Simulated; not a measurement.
**Wurtzite SiC, supercell: how far the plane-wave cutoff must go**

How do energy, forces and time move with the plane-wave cutoff?

Main program and level: unnamed code; Kohn-Sham DFT, PBE, PAW set soft_1, plane waves.

## (1) Set-up

The cell holds 128 atoms: 64 Si and 64 C. Cell: a = 12.304 Å, b = 12.304 Å, c = 10.096 Å, α = 90.0°, β = 90.0°, γ = 120.0°. Wurtzite SiC (a = 3.076 A, c = 5.048 A), 4 x 4 x 2 conventional cells; every coordinate displaced by a Gaussian of 0.08 A.

## (2) Running it

ASE makes the structure inside the script; the seeds are typed, so the same atoms come back each time. The cell is 10.0 Å or more across in its periodic directions, and the Γ point alone is taken as a first sampling. Occupations are fixed because a gap is expected. The PAW files are read from a folder beside the script (unnamed code's set soft_1), and the density starts from superposed atoms. The highest cutoff serves as the reference; forces are the test that matters for later relaxations, while absolute energies converge more slowly and partly cancel in differences.

converge.py

```python
import time
import warnings
import numpy as np
from ase.build import bulk
import dft as az

warnings.simplefilter("ignore", az.DeckWarning)
u = bulk('SiC', 'wurtzite', a=3.076, c=5.048, u=0.375)
atoms = u.repeat([4, 4, 2])
atoms.rattle(0.08, seed=60200)
atoms.wrap()
print("formula", atoms.get_chemical_formula(mode="reduce") if len(atoms) < 20 else atoms.get_chemical_formula())
print("cell (A, deg)", np.round(atoms.cell.cellpar(), 3))

base = (
    az.Crystal.from_ase(atoms)
    .calculation()
    .functional("pbe")
    .pseudopotentials("paw", paw={"folder": "./paw"}, xc_functional="pbe")
    .kpoints(1, 1, 1)
    .occupations("fixed")
    .forces()
    .band_table()
    .stress()
)

def gap_of(report):
    e = np.concatenate(report["eigenvalues_ev"]); f = np.concatenate(report["occupations"])
    f = f / f.max()  # a half-filled level counts on both sides, so the gap is then zero
    return e[f > 0.3].max(), e[f < 0.7].min()

rows = []
for cutoff in [200, 250, 300, 350, 420, 500, 600]:
    start = time.time()
    try:
        r = base.basis(cutoff).run(threads=4).report
    except az.DftError as error:
        print(cutoff, 'failed:', str(error)[:110])
        continue
    homo, lumo = gap_of(r)
    rows.append((cutoff, r['free_energy_ev'] / len(atoms), np.array(r['forces_ev_ang']), max(lumo - homo, 0), np.trace(r['stress_gpa']) / 3, r['n_iterations'], time.time() - start))
    print(cutoff, f"F = {r['free_energy_ev']:.4f} eV, {r['n_iterations']} iterations, {time.time() - start:.0f} s", flush=True)

ref = rows[-1]
scale = np.sqrt(np.mean(ref[2] ** 2))
print(f"r.m.s. force of the reference: {scale:.3f} eV/A")
print("  cutoff  dE (meV/atom)  dF rms (meV/A)  dF (%)  gap (eV)  P (GPa)  iter  time (s)")
for name, e, f, gap, p, n, t in rows:
    df = np.sqrt(np.mean((f - ref[2]) ** 2))
    print(f"{str(name):>8s} {1000 * (e - ref[1]):14.2f} {1000 * df:15.2f} {100 * df / scale:7.2f} {gap:9.3f} {p:8.2f} {n:5d} {t:9.1f}")
```

Started as:

```bash
python converge.py
```

Log:

```text
formula C64Si64
cell (A, deg) [ 12.304  12.304  10.096  90.     90.    120.   ]
200 F = -56646.3232 eV, 11 iterations, 8 s
250 F = -56712.3983 eV, 10 iterations, 9 s
300 F = -56732.8344 eV, 10 iterations, 11 s
350 F = -56738.1914 eV, 10 iterations, 15 s
420 F = -56739.4933 eV, 10 iterations, 20 s
500 F = -56739.6048 eV, 10 iterations, 23 s
600 F = -56739.6451 eV, 10 iterations, 29 s
r.m.s. force of the reference: 2.789 eV/A
  cutoff  dE (meV/atom)  dF rms (meV/A)  dF (%)  gap (eV)  P (GPa)  iter  time (s)
     200         729.08          106.56    3.82     1.664    15.64    11       8.2
     250         212.87           60.01    2.15     1.751    11.56    10       8.7
     300          53.21           20.31    0.73     1.777    10.83    10      11.1
     350          11.36            4.56    0.16     1.777    10.56    10      15.3
     420           1.19            0.86    0.03     1.777    10.56    10      20.4
     500           0.32            0.39    0.01     1.777    10.55    10      22.6
     600           0.00            0.00    0.00     1.777    10.54    10      28.9
```

Wall time 1.9 min (4 threads of Arm Neoverse V1, shared host); peak memory 2.7 GiB.

## (3) What came out

| Quantity | Value |
| --- | --- |
| reference run | 600, 29 s |
| r.m.s. force component of the reference | 2.79 eV/Å |
| largest r.m.s. force difference | 107 meV/Å (200) |
| smallest r.m.s. force difference | 0.390 meV/Å (500) |
| energy differences | 0.315 to 729 meV/atom |
| gap on the mesh | 1.66 eV (200) to 1.78 eV (600) |
| pressure | 10.54 GPa (600) to 15.64 GPa (200) |

What this shows: The cheapest setting whose forces lie within 1 % of the reference is 300 eV, at 0.38 times the reference's time; that is still 20 meV/Å, since the forces here are large, and too much for a tight relaxation. The cell is far from relaxed, so 1 % of its forces is a lenient mark. Unless the band edges fold onto the sampled k-points, the gap at this level is narrower than the printed one, by up to an eV in wide bands, and a small gap may close. Local and semilocal functionals put gaps too low. Random displacements of 0.08 Å can narrow the gap against that of the ideal crystal. The k-sampling is coarse for a crystal this narrow and wasn't tested: pressures can be off by a GPa or more, gaps can be off by tenths of an eV or more and small forces by their own size; differences on the same mesh are the more reliable part, a hybrid's apart. Notices that the program raised in these runs, those on memory apart (the script silences some of them): cutoff below recommended.

[Logs are printed without paths, hosts, clocks, repeated set-up lines and the standing remarks that a program may print on its own settings, such as how far it seeks lower states.]

[Hosts, paths, dates, database ids (printed as entryN), source tags and the programs' standing remarks are cut or masked in the printed files.]

[Scripts of this kind were picked in part by their result: those with far moves, changed bonds, near-zero gaps or large misses at database cells are mostly left out.]
